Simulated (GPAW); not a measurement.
Records of electronic-structure calculations.

```
As K ELNES/XANES of zinc-blende (GaAs)₁₋ₓ(InAs)ₓ at x = 0 from DFT
1.0
     0.00000    5.65300    5.65300
     5.65300    0.00000    5.65300
     5.65300    5.65300    0.00000
Ga As
8 8
Direct
  0.00000 0.00000 0.00000
  0.00000 0.00000 0.50000
  0.00000 0.50000 0.00000
  0.00000 0.50000 0.50000
  0.50000 0.00000 0.00000
  0.50000 0.00000 0.50000
  0.50000 0.50000 0.00000
  0.50000 0.50000 0.50000
  0.12500 0.12500 0.12500
  0.12500 0.12500 0.62500
  0.12500 0.62500 0.12500
  0.12500 0.62500 0.62500
  0.62500 0.12500 0.12500
  0.62500 0.12500 0.62500
  0.62500 0.62500 0.12500
  0.62500 0.62500 0.62500
# method: X-ray absorption from dipole matrix elements to empty bands, plane-wave PAW LDA (and 1 further level or step)
# program: GPAW 26.7.0
# settings of one run: absorber element As, edge K, core hole XCH, cutoff 400 eV, 3×3×3 k-mesh, smearing width 0.04 eV, charge keyword -1 e, hole distance 7.995 Å, k mesh spectrum 4×4×4, empty bands 185, core width tabulated 2.14 eV
# cost: 5 runs, 2.4 min in all on 4 MPI ranks of Intel Xeon 6975P-C (Granite Rapids), shared host (the runs of this entry)
# absorber and edge: As K, atom 2 of the ground-state input (counted from 1)
# surroundings: 4 Ga at 2.45 Å (tetrahedral)
# highest intensity below 24 eV: 4.6 eV above the zero, height 1.53
```

[Logs are printed without paths, hosts, clocks, repeated set-up lines and the standing remarks that a program may print on its own settings, such as how far it seeks lower states.]

[Hosts, paths, dates, database ids (printed as entryN), source tags and the programs' standing remarks are cut or masked in the printed files.]

[Lists of maxima count a maximum above −3 eV only where it reaches 4 % of the highest in the window and stands out from its surroundings by 2 % of it (1.5 % where it reaches 55 %); shoulders and weaker maxima are passed over, and of the rest the first, up to two pre-edge ones and the few strongest are named.]
